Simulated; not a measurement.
**KAg (built on the sites of a database entry of CsAu): phonons up a ladder of methods**

Wanted: the same phonon run on KAg (built on the sites of a database entry of CsAu) at several levels of theory.

Calculated with an electronic-structure code; DFT PBEsol, scalar-relativistic, plane waves, PAW, in the first sound run; inputs show where later runs differ.

The structure was built from a prototype and need not be the compound's stable phase.

## Step 1: The starting structure

Symmetry: Pm-3m, No. 221, cubic system. Conventional cell: a = 3.826 Å, b = 3.826 Å, c = 3.826 Å, α = 90.00°, β = 90.00°, γ = 90.00°. Nearest to K lie 8 Ag at 3.31 Å. Nearest to Ag lie 8 K at 3.31 Å. Farther neighbours are not listed.

## Step 2: Relaxation, k-mesh 12×12×12

The cell and atoms are relaxed, since residual forces and stress would shift the frequencies.

The input, input.yaml:

```yaml
crystal:
  lattice:
    - [3.82633, 0.0, 0.0]
    - [0.0, 3.82633, 0.0]
    - [0.0, 0.0, 3.82633]
  atoms:
    - { symbol: K, position: [0.5, 0.5, 0.5] }
    - { symbol: Ag, position: [0.0, 0.0, 0.0] }
kpoints:
  mp_grid: { grid: [12, 12, 12] }
hamiltonian:
  xc: pbesol
scf:
  occupations: { method: gaussian, width: 0.1 }
output:
  forces: true
  stress: true
  eigenvalues: true
  write_density: true
  write_potential: true
  elf: true
  volumetric_format: npy
relax:
  adjacent_minimum: "off"
  f_tol: 0.005
  max_steps: 80
  cell: { stress_tol: 0.05 }
```

Command:

```console
$ dft run input.yaml --threads 8 --pin off --max-ram 14336MiB --backend cpu --events-out ev --progress --plain --runs-dir out
```

Numbers of over 12 decimals in the logs are rounded to 6 here.

Log:

```text
Engine: dft, aarch64-unknown-linux-gnu
Pseudopotentials: kind: paw
Pseudopotential: K, paw, valence charge 9, recommended cutoff 420 eV (normal), K.paw
Pseudopotential: Ag, paw, valence charge 19, recommended cutoff 420 eV (normal), Ag.paw
Functional definition: PBEsol
  exchange = pbesol_x
  correlation = pbesol_c
Crystal: 2 atoms, lattice volume = 56.021 Å³
Basis set: ecut = 420 eV, 1045 PW (Γ), exchange–correlation on 54×54×54 points (8 copies of the dense FFT grid, shifted against one another)
Bands: 18, of which v1, the nominal top of the filled ones, is band 14 counted from 1 (13 counted from 0)
Symmetry: 48 space group operations
Space group: Pm-3m (ITA 221), of the structure as read, at distance tolerance 3.8e-5 Å
k-points: 84 of 1728
Non-local potential: K, projectors of the file, l = 0: 3, l = 1: 2, l = 2: 2
Non-local potential: Ag, projectors of the file, l = 0: 3, l = 1: 2, l = 2: 2, l = 3: 1
PAW form: soft (Blöchl's): semilocal exchange-correlation on the pseudo side does not see the compensation charge
PAW frozen core: K, regenerated for the run's functional, and the local potential with it (the file was generated under x = pbe(κ = 0.804, μ = 0.219515), c = pbe(β = 0.066725))
PAW frozen core: Ag, regenerated for the run's functional, and the local potential with it (the file was generated under x = pbe(κ = 0.804, μ = 0.219515), c = pbe(β = 0.066725))
PAW one-centre angular grid: K, 110 points (default); XC on 64 Gauss nodes
PAW one-centre angular grid: Ag, 590 points (default); XC on 64 Gauss nodes
Initial density: superposition of atomic densities (neutral atoms: chi_scale 0, normalization atom), corrected by the library's trained network
Initial wavefunctions: pseudopotential atomic-orbital guess
Functional: x = pbesol(κ = 0.804, μ = 0.123457), c = pbesol(β = 0.046)
SCF iter   1: F=—  HF=-9037.785280 eV  |F-HF|=—  |Δ(HF+E_count)|=         —  Δρ=4.03e-3  dr2=8.04e-3  ethr=1.77e-3  ⟨swp⟩=5.2  Hψ=7110  notcnv=0
preconditioner: auto → Kerker (q_TF=auto, 2.430 Å⁻¹)  [metal: Δε(μ)=0.050 eV  Ē_g=10.874 eV  σ=0.100 eV  W_gap=0.27  n_scr=18 (ndim 8)  ℏωp=21.0 eV  f_vac=0.000  D(μ)=0.33/eV (n_scr^D=0)]
SCF iter   2: F=—  HF=-9037.783567 eV  |F-HF|=—  |Δ(HF+E_count)|=   1.71e-3  Δρ=1.34e-3  dr2=6.76e-4  ethr=2.87e-5  ⟨swp⟩=2.0  Hψ=2622  notcnv=0
SCF iter   3: F=—  HF=-9037.783419 eV  |F-HF|=—  |Δ(HF+E_count)|=   1.48e-4  Δρ=5.44e-4  dr2=1.05e-4  ethr=2.41e-6  ⟨swp⟩=2.5  Hψ=2224  notcnv=0
SCF iter   4: F=—  HF=-9037.783404 eV  |F-HF|=—  |Δ(HF+E_count)|=   1.43e-5  Δρ=9.37e-5  dr2=5.96e-6  ethr=3.74e-7  ⟨swp⟩=2.0  Hψ=2312  notcnv=0
SCF iter   5: F=—  HF=-9037.783401 eV  |F-HF|=—  |Δ(HF+E_count)|=   2.89e-6  Δρ=3.10e-5  dr2=6.12e-7  ethr=2.13e-8  ⟨swp⟩=2.1  Hψ=1955  notcnv=0
SCF iter   6: F=-9037.783401 eV  HF=-9037.783401 eV  |F-HF|=9.21e-9  |Δ(HF+E_count)|=   7.85e-8  Δρ=7.63e-6  dr2=3.94e-8  ethr=3.57e-10  ⟨swp⟩=8.8  Hψ=9968  notcnv=0
SCF 1 converged in 6 iterations: F = -9037.783401 eV  dr2 = 3.94e-8
  greatest PAW one-centre occupation: 1.001 electrons in one spin orbital (limit 2), on the Ag atom at site 1 (counted from 0), in its partial waves of l = 0
relax step   1: F+E_penalty+E_count = -9037.78340128 eV  Δ(F+E_penalty+E_count) = +0.000e0 eV  max|allowed force component| = 2.360e-29 eV/Å  Δτ_max = 0.0000 Å  P = +2.236 GPa  Ω = 56.021 Å³  (6 SCF iters, dr2 threshold 1.00e-7 eV, accepted)
Crystal: 2 atoms, lattice volume = 59.044 Å³
Basis set: ecut = 420 eV, 1189 PW (Γ), exchange–correlation on 54×54×54 points (8 copies of the dense FFT grid, shifted against one another)
Initial density: handed on by an earlier stage of this run
Initial wavefunctions: those handed on with the density
iter 1 solved again at ethr=4.91e-5 eV; its pass at ethr=3.10e-3 eV (dr2=1.38e-2 eV) is discarded
SCF iter   1: F=—  HF=-9037.818729 eV  |F-HF|=—  |Δ(HF+E_count)|=         —  Δρ=3.79e-3  dr2=1.47e-2  ethr=4.91e-5  ⟨swp⟩=1.0  Hψ=8779  notcnv=0
preconditioner: auto → Kerker (q_TF=auto, 2.409 Å⁻¹)  [metal: Δε(μ)=0.089 eV  Ē_g=10.876 eV  σ=0.100 eV  W_gap=0.43  n_scr=18 (ndim 8)  ℏωp=20.5 eV  f_vac=0.004  D(μ)=0.37/eV (n_scr^D=0)]
SCF iter   2: F=—  HF=-9037.815195 eV  |F-HF|=—  |Δ(HF+E_count)|=   3.53e-3  Δρ=1.55e-3  dr2=2.19e-3  ethr=4.91e-5  ⟨swp⟩=2.0  Hψ=1921  notcnv=0
SCF iter   3: F=—  HF=-9037.814564 eV  |F-HF|=—  |Δ(HF+E_count)|=   6.31e-4  Δρ=7.54e-4  dr2=5.91e-4  ethr=7.81e-6  ⟨swp⟩=1.6  Hψ=1566  notcnv=0
SCF iter   4: F=—  HF=-9037.814359 eV  |F-HF|=—  |Δ(HF+E_count)|=   2.05e-4  Δρ=2.32e-4  dr2=3.62e-5  ethr=2.11e-6  ⟨swp⟩=2.0  Hψ=1979  notcnv=0
SCF iter   5: F=—  HF=-9037.814366 eV  |F-HF|=—  |Δ(HF+E_count)|=   6.03e-6  Δρ=1.04e-4  dr2=8.64e-6  ethr=1.29e-7  ⟨swp⟩=2.8  Hψ=2878  notcnv=0
SCF iter   6: F=—  HF=-9037.814364 eV  |F-HF|=—  |Δ(HF+E_count)|=   1.75e-6  Δρ=2.14e-5  dr2=3.51e-7  ethr=3.08e-8  ⟨swp⟩=2.0  Hψ=2016  notcnv=0
SCF iter   7: F=-9037.814364 eV  HF=-9037.814364 eV  |F-HF|=2.57e-9  |Δ(HF+E_count)|=   2.07e-9  Δρ=4.74e-6  dr2=1.66e-8  ethr=7.14e-10  ⟨swp⟩=8.0  Hψ=9208  notcnv=0
SCF 2 converged in 7 iterations: F = -9037.814364 eV  dr2 = 1.66e-8
relax step   2: F+E_penalty+E_count = -9037.81436375 eV  Δ(F+E_penalty+E_count) = -3.096e-2 eV  max|allowed force component| = 7.889e-31 eV/Å  Δτ_max = 0.0000 Å  P = +1.126 GPa  Ω = 59.044 Å³  energy of the carried Pulay correction = -2.678e-4 eV  (7 SCF iters, dr2 threshold 2.00e-7 eV, accepted)
Crystal: 2 atoms, lattice volume = 62.459 Å³
Basis set: ecut = 420 eV, 1213 PW (Γ), exchange–correlation on 54×54×54 points (8 copies of the dense FFT grid, shifted against one another)
iter 1 solved again at ethr=5.65e-5 eV; its pass at ethr=3.10e-3 eV (dr2=1.58e-2 eV) is discarded
SCF iter   1: F=—  HF=-9037.832652 eV  |F-HF|=—  |Δ(HF+E_count)|=         —  Δρ=3.90e-3  dr2=1.69e-2  ethr=5.65e-5  ⟨swp⟩=1.0  Hψ=8816  notcnv=0
preconditioner: auto → Kerker (q_TF=auto, 2.387 Å⁻¹)  [metal: Δε(μ)=0.069 eV  Ē_g=10.765 eV  σ=0.100 eV  W_gap=0.35  n_scr=18 (ndim 8)  ℏωp=19.9 eV  f_vac=0.009  D(μ)=0.38/eV (n_scr^D=0)]
SCF iter   2: F=—  HF=-9037.828599 eV  |F-HF|=—  |Δ(HF+E_count)|=   4.05e-3  Δρ=1.61e-3  dr2=2.62e-3  ethr=5.65e-5  ⟨swp⟩=2.0  Hψ=1920  notcnv=0
SCF iter   3: F=—  HF=-9037.827832 eV  |F-HF|=—  |Δ(HF+E_count)|=   7.67e-4  Δρ=7.78e-4  dr2=7.22e-4  ethr=9.36e-6  ⟨swp⟩=1.7  Hψ=1576  notcnv=0
SCF iter   4: F=—  HF=-9037.827572 eV  |F-HF|=—  |Δ(HF+E_count)|=   2.60e-4  Δρ=2.48e-4  dr2=4.70e-5  ethr=2.58e-6  ⟨swp⟩=2.0  Hψ=1977  notcnv=0
SCF iter   5: F=—  HF=-9037.827578 eV  |F-HF|=—  |Δ(HF+E_count)|=   5.59e-6  Δρ=1.13e-4  dr2=1.07e-5  ethr=1.68e-7  ⟨swp⟩=2.8  Hψ=2850  notcnv=0
SCF iter   6: F=—  HF=-9037.827576 eV  |F-HF|=—  |Δ(HF+E_count)|=   2.02e-6  Δρ=2.33e-5  dr2=4.52e-7  ethr=3.81e-8  ⟨swp⟩=2.0  Hψ=2016  notcnv=0
SCF iter   7: F=-9037.827576 eV  HF=-9037.827576 eV  |F-HF|=6.84e-10  |Δ(HF+E_count)|=   1.88e-8  Δρ=5.01e-6  dr2=1.99e-8  ethr=7.14e-10  ⟨swp⟩=8.1  Hψ=9329  notcnv=0
SCF 3 converged in 7 iterations: F = -9037.827576 eV  dr2 = 1.99e-8
relax step   3: F+E_penalty+E_count = -9037.82757565 eV  Δ(F+E_penalty+E_count) = -1.321e-2 eV  max|allowed force component| = 1.604e-29 eV/Å  Δτ_max = 0.0000 Å  P = +0.188 GPa  Ω = 62.459 Å³  energy of the carried Pulay correction = -5.539e-4 eV  (7 SCF iters, dr2 threshold 2.00e-7 eV, accepted)
[...]
relax step   4: F+E_penalty+E_count = -9037.82798816 eV  Δ(F+E_penalty+E_count) = -4.125e-4 eV  max|allowed force component| = 6.574e-31 eV/Å  Δτ_max = 0.0000 Å  P = +0.020 GPa  Ω = 63.191 Å³  energy of the carried Pulay correction = -6.131e-4 eV  (6 SCF iters, dr2 threshold 8.83e-8 eV, accepted)
Initial wavefunctions: pseudopotential atomic-orbital guess (no wavefunctions were taken with the density)
iter 1 solved again at ethr=3.15e-8 eV; its pass at ethr=3.10e-3 eV (dr2=8.82e-6 eV) is discarded
SCF iter   1: F=—  HF=-9037.828276 eV  |F-HF|=—  |Δ(HF+E_count)|=         —  Δρ=2.08e-4  dr2=1.87e-6  ethr=3.15e-8  ⟨swp⟩=3.1  Hψ=11472  notcnv=0
preconditioner: auto → Kerker (q_TF=auto, 2.382 Å⁻¹)  [metal: Δε(μ)=0.084 eV  Ē_g=10.672 eV  σ=0.100 eV  W_gap=0.41  n_scr=18 (ndim 8)  ℏωp=19.8 eV  f_vac=0.009  D(μ)=0.38/eV (n_scr^D=0)]
SCF iter   2: F=—  HF=-9037.828362 eV  |F-HF|=—  |Δ(HF+E_count)|=   8.69e-5  Δρ=1.03e-4  dr2=4.08e-7  ethr=6.67e-9  ⟨swp⟩=2.2  Hψ=2141  notcnv=0
SCF iter   3: F=—  HF=-9037.828391 eV  |F-HF|=—  |Δ(HF+E_count)|=   2.89e-5  Δρ=2.30e-5  dr2=2.46e-8  ethr=1.46e-9  ⟨swp⟩=2.9  Hψ=2674  notcnv=0
SCF iter   4: F=—  HF=-9037.828393 eV  |F-HF|=—  |Δ(HF+E_count)|=   1.31e-6  Δρ=1.06e-6  dr2=4.15e-10  ethr=8.80e-11  ⟨swp⟩=2.0  Hψ=2688  notcnv=0
SCF iter   5: F=—  HF=-9037.828393 eV  |F-HF|=—  |Δ(HF+E_count)|=   1.92e-9  Δρ=2.31e-7  dr2=5.14e-11  ethr=1.48e-12  ⟨swp⟩=2.2  Hψ=2241  notcnv=0
SCF iter   6: F=-9037.828393 eV  HF=-9037.828393 eV  |F-HF|=0.00e0  |Δ(HF+E_count)|=  1.64e-11  Δρ=6.63e-8  dr2=4.39e-12  ethr=1.00e-12  ⟨swp⟩=4.9  Hψ=5970  notcnv=0
SCF 5 converged in 6 iterations: F = -9037.828393 eV  dr2 = 4.39e-12
relax step   5: F+E_penalty+E_count = -9037.82839270 eV  Δ(F+E_penalty+E_count) = -4.045e-4 eV  max|allowed force component| = 1.972e-30 eV/Å  Δτ_max = 0.0000 Å  P = +0.015 GPa  Ω = 63.191 Å³  stress off target by 1.47e-2 GPa  SCF on the basis re-selected at this cell (its energy is not comparable with the rows above)  (6 SCF iters)
basis re-selected at this cell: Δ(F+E_penalty+E_count) = -4.045e-4 eV, ΔP = -0.006 GPa vs the last step (what re-selecting the basis moved, of the pressure what is left beyond the Pulay correction that the steps carried, after the strain that the cell walked since its last selection, with what the two solves' SCF thresholds leave and, on support functions, any second-order correction that the steps lacked; it is no m [...]
SCF converged after 6 iterations
Free energy (F): -9037.828393 eV
Harris-Foulkes:  -9037.828393 eV  (|F-HF|=0.00e0)
Internal energy: -9037.826513 eV  (E = F + TS)
E sigma→0 (E₀):  -9037.827453 eV
Entropy (-TS):   -0.001879 eV (-0.940 meV/atom)
Fermi energy:    6.700996 eV
--- Per-component energies (eV) ---
  E_band       = -512.446178
  E_kinetic    = 782.834345
  E_local      = -3930.924864  (includes V_loc(G=0)·N_el)
  E_nonlocal   = 96.745067
  E_hartree    = 1689.543259
  E_xc         = -315.817976
  E_vxc        = -396.178610  (∫ρ·V_xc dr)
  E_paw        = -4597.994559  (= ΣΔE_a)
  E_vpaw       = -444.008821  (= ΣTr[D̂ρ^β])
  E_aug_tail   = 0.000289  (compensation charges beyond the density's cutoff)
  E_ewald      = -2762.642699
  E_core_change = 0.430624  (= ΣΔE_core)
  E_smearing   = -0.001879  (= −TS)
  E_closure    = 0.000000  (closes the sum)
  Σ components = -9037.828393   (vs F -9037.828393, Δ=0.00e0)
--- Forces (eV/Å), atoms counted from 1 ---
  atom   1  K     -0.00000000     0.00000000     0.00000000
  atom   2  Ag    -0.00000000     0.00000000    -0.00000000
  max |Σ_I F_I| component: 4.47e-30 eV/Å
--- Stress (GPa, compression-positive) ---
        0.014711       0.000000       0.000000
        0.000000       0.014711       0.000000
        0.000000       0.000000       0.014711
  P = ⅓ Tr σ = 0.0147 GPa (0.147 kbar)
--- Band table (eV; the first three rows and the last of 84) ---
  k-point 0: bands = [... 10 lower, 2.8180, 2.9742, 2.9742, 2.9742, 10.9489, 10.9489, 12.6282, 12.6282]
  k-point 1: bands = [... 10 lower, 2.8990, 2.9686, 2.9686, 2.9758, 10.6471, 10.9633, 12.5167, 12.5167]
  k-point 2: bands = [... 10 lower, 2.9532, 2.9532, 2.9800, 3.1446, 9.8467, 11.0041, 12.2612, 12.2612]
  k-point 83: bands = [... 10 lower, 2.7596, 3.1630, 3.1630, 8.1504, 8.1504, 8.1504, 8.4286, 13.1944]
--- Relaxed structure (4 steps of the walk, 4 accepted, 1 SCFs on fresh bases) ---
  F+E_penalty+E_count = -9037.82839270 eV   max|allowed force component| = 1.972e-30 eV/Å   (the final SCF, on the basis selected at the relaxed cell)
  cell:  # Å, volume = 63.1914 Å³
    - [3.983082, 0, 0]
    - [0, 3.983082, 0]
    - [0, 0, 3.983082]
  atoms:
    - { symbol: K, position: [0.5, 0.5, 0.5] }
    - { symbol: Ag, position: [0, 0, 0] }
```

It took 3.4 s on 8 threads of Arm Neoverse V2, shared host; peak memory 0.46 GiB.

The steps of the relaxation:

```csv
step,energy less that of the first step (eV),largest force component (eV/Å),pressure (GPa),volume (Å³)
1,0.0000,0.0000,2.24,56.02
2,-0.0310,0.0000,1.13,59.04
3,-0.0442,0.0000,0.19,62.46
4,-0.0446,0.0000,0.02,63.19
5*,-0.0450,0.0000,0.01,63.19
```

Relaxation steps marked * repeat the geometry before them on a plane-wave basis chosen anew for their cell, so energy and pressure can jump there.

The run keeps the 48 symmetry operations that it works with, so distortions that break them were not tested.

```
conventional cell, symmetrised  before  after   change
                         a (Å)   3.826  3.983   +4.1 %
                         b (Å)   3.826  3.983   +4.1 %
                         c (Å)   3.826  3.983   +4.1 %
              volume (Å³/atom)   28.01  31.60  +12.8 %
```

The relaxed structure:

```xyz
2
Lattice="3.9831 0.0000 0.0000 0.0000 3.9831 0.0000 0.0000 0.0000 3.9831" Properties=species:S:1:pos:R:3 pbc="T T T"
K     1.9915    1.9915    1.9915
Ag    0.0000    0.0000    0.0000
```

This step gave:

- pressure: 0.01471 GPa
- volume per atom: 31.60 Å³
- gap on the k-mesh: 0 eV

ELF in the ac plane at fractional y = 0.500, with atoms of K within 0.2 Å of it. It is the smooth field of the valence electrons, not physical close to the nuclei.

Values, 14 rows by 14 columns, each cell a mean:
```
0.17 0.16 0.14 0.10 0.06 0.03 0.02 0.02 0.02 0.04 0.07 0.11 0.15 0.16
0.16 0.15 0.11 0.06 0.03 0.03 0.04 0.05 0.04 0.03 0.04 0.08 0.12 0.15
0.13 0.11 0.06 0.04 0.07 0.20 0.33 0.39 0.31 0.15 0.05 0.04 0.08 0.11
0.09 0.06 0.04 0.07 0.29 0.61 0.75 0.78 0.73 0.51 0.21 0.05 0.04 0.07
0.05 0.03 0.05 0.23 0.62 0.83 0.86 0.87 0.86 0.79 0.51 0.15 0.03 0.04
0.02 0.02 0.09 0.44 0.79 0.87 0.81 0.76 0.83 0.86 0.73 0.31 0.04 0.02
0.02 0.02 0.12 0.52 0.83 0.85 0.71 0.58 0.76 0.87 0.78 0.39 0.05 0.02
0.02 0.02 0.10 0.47 0.80 0.86 0.78 0.71 0.81 0.86 0.75 0.33 0.04 0.02
0.04 0.03 0.06 0.30 0.70 0.86 0.86 0.85 0.87 0.83 0.61 0.20 0.03 0.03
0.07 0.05 0.04 0.11 0.39 0.70 0.80 0.83 0.79 0.62 0.29 0.07 0.03 0.06
0.12 0.09 0.05 0.04 0.11 0.30 0.47 0.52 0.44 0.23 0.07 0.04 0.06 0.10
0.15 0.13 0.09 0.05 0.04 0.06 0.10 0.12 0.09 0.05 0.04 0.06 0.11 0.14
0.16 0.16 0.13 0.09 0.05 0.03 0.02 0.02 0.02 0.03 0.06 0.11 0.15 0.16
0.17 0.16 0.15 0.12 0.07 0.04 0.02 0.02 0.02 0.05 0.09 0.13 0.16 0.17
```
Columns run along a (4.0 Å), rows up along c (4.0 Å). Atoms in or near the plane, at fractional coordinates: K at (0.50, 0.50).

Electrostatic potential energy in the ac plane at fractional y = 0.500, with atoms of K within 0.2 Å of it. With pseudopotentials it is smooth inside the atoms' cores, unlike the true potential.

Ten even steps from '0' (-41 eV) to '9' (10 eV), each cell a mean:
```
99999999999999
99999999999999
99999988899999
99998776789999
99987532368999
99986200037899
99985100026899
99986200037899
99987421257999
99998765678999
99999888889999
99999999999999
99999999999999
99999999999999
```
Columns run along a (4.0 Å; values clipped at the 3rd and 97th percentile), rows up along c (4.0 Å). Atoms in or near the plane, at fractional coordinates: K at (0.50, 0.50).

Valence density in the ac plane at fractional y = 0.500, with atoms of K within 0.2 Å of it. It is the smooth field of the valence electrons, not physical close to the nuclei.

Ten even steps from '0' (0.0 e/Å³) to '9' (4.2 e/Å³), each cell a mean:
```
00000000000000
00000000000000
00000000000000
00000011100000
00000245420000
00002589841000
00002799951000
00002699841000
00001367520000
00000122200000
00000000000000
00000000000000
00000000000000
00000000000000
```
Columns run along a (4.0 Å), rows up along c (4.0 Å). Atoms in or near the plane, at fractional coordinates: K at (0.50, 0.50).

In this step the volume went from 28.01 to 31.60 Å³/atom.

## Step 3: Relaxation, k-mesh 10×10×10

The relaxation is repeated from its end, on the mesh and smearing that suit the cell and gap now reached.

input.yaml, the sections that differ from step 2:

```yaml
crystal:
  lattice:
    - [3.9830817491, 0.0, 0.0]
    - [0.0, 3.9830817491, 0.0]
    - [0.0, 0.0, 3.9830817491]
  atoms:
    - { symbol: K, position: [0.5, 0.5, 0.5] }
    - { symbol: Ag, position: [0.0, 0.0, 0.0] }
kpoints:
  mp_grid: { grid: [10, 10, 10] }
# hamiltonian, scf, output, relax: as in step 2
```

Log:

```text
[...]
Crystal: 2 atoms, lattice volume = 63.191 Å³
Basis set: ecut = 420 eV, 1237 PW (Γ), exchange–correlation on 54×54×54 points (8 copies of the dense FFT grid, shifted against one another)
Bands: 18, of which v1, the nominal top of the filled ones, is band 14 counted from 1 (13 counted from 0)
Symmetry: 48 space group operations
[...]
k-points: 56 of 1000
[...]
k-point 55: bands = [... 10 lower, 2.7601, 3.1636, 3.1636, 8.1505, 8.1505, 8.1505, 8.4289, 13.1945]
--- Relaxed structure (1 steps of the walk, 1 accepted, 1 SCFs on fresh bases) ---
[...]
cell:  # Å, volume = 63.1914 Å³
    - [3.9830817491, 0.0, 0.0]
    - [0.0, 3.9830817491, 0.0]
    - [0.0, 0.0, 3.9830817491]
  atoms:
    - { symbol: K, position: [0.5, 0.5, 0.5] }
    - { symbol: Ag, position: [0.0, 0.0, 0.0] }
[key lines of the parts left out:]
SCF converged after 6 iterations
Free energy (F): -9037.830731 eV
Fermi energy:    6.690046 eV
P = ⅓ Tr σ = 0.0105 GPa (0.105 kbar)
```

Elapsed: 1.2 s, on 8 threads; peak memory 0.41 GiB.

Little changed from the start: no atom moved by 0.005 Å and no cell edge by 0.1 %.

Numbers from this step:

| Item | Value |
| --- | --- |
| pressure | 0.01054 GPa |

In this step the volume went from 31.60 to 31.60 Å³/atom.

## Step 4: Tight relaxation

Phonons need a cell at rest on their own settings, so the relaxation is repeated with tight tolerances on forces and stress, using the mesh and the filling of the phonon run that follows.

input.yaml, the sections that differ from step 3:

```yaml
scf:
  occupations: { method: methfessel_paxton, width: 0.2 }
output:
  forces: true
  stress: true
  eigenvalues: true
relax:
  adjacent_minimum: "off"
  f_tol: 0.001
  max_steps: 60
  cell: { stress_tol: 0.01 }
# crystal, kpoints, hamiltonian: as in step 3
```

Log:

```text
[...]
Crystal: 2 atoms, lattice volume = 63.191 Å³
Basis set: ecut = 420 eV, 1237 PW (Γ), exchange–correlation on 54×54×54 points (8 copies of the dense FFT grid, shifted against one another)
Bands: 18, of which v1, the nominal top of the filled ones, is band 14 counted from 1 (13 counted from 0)
Symmetry: 48 space group operations
[...]
k-points: 56 of 1000
[...]
k-point 55: bands = [... 10 lower, 2.7605, 3.1640, 3.1640, 8.1506, 8.1506, 8.1506, 8.4291, 13.1946]
--- Relaxed structure (1 steps of the walk, 1 accepted, 1 SCFs on fresh bases) ---
[...]
cell:  # Å, volume = 63.1914 Å³
    - [3.9830817491, 0.0, 0.0]
    - [0.0, 3.9830817491, 0.0]
    - [0.0, 0.0, 3.9830817491]
  atoms:
    - { symbol: K, position: [0.5, 0.5, 0.5] }
    - { symbol: Ag, position: [0.0, 0.0, 0.0] }
[key lines of the parts left out:]
SCF converged after 6 iterations
Free energy (F): -9037.829768 eV
Fermi energy:    6.683354 eV
P = ⅓ Tr σ = 0.0089 GPa (0.089 kbar)
```

It took 1.2 s on 8 threads; peak memory 0.41 GiB; 7 s of CPU time.

Little changed from the start: no atom moved by 0.005 Å and no cell edge by 0.1 %.

Numbers from this step:

```yaml
pressure: 0.008920 GPa
```

The forces vanish by symmetry and the pressure is 0.009 GPa, within the tolerances set. The cell now holds 31.60 Å³/atom.

[end of part 1 of 4]

[Logs are printed without paths, hosts, clocks, repeated set-up lines and the standing remarks that a program may print on its own settings, such as how far it seeks lower states.]

[Hosts, paths, dates, database ids (printed as entryN), source tags and the programs' standing remarks are cut or masked in the printed files.]
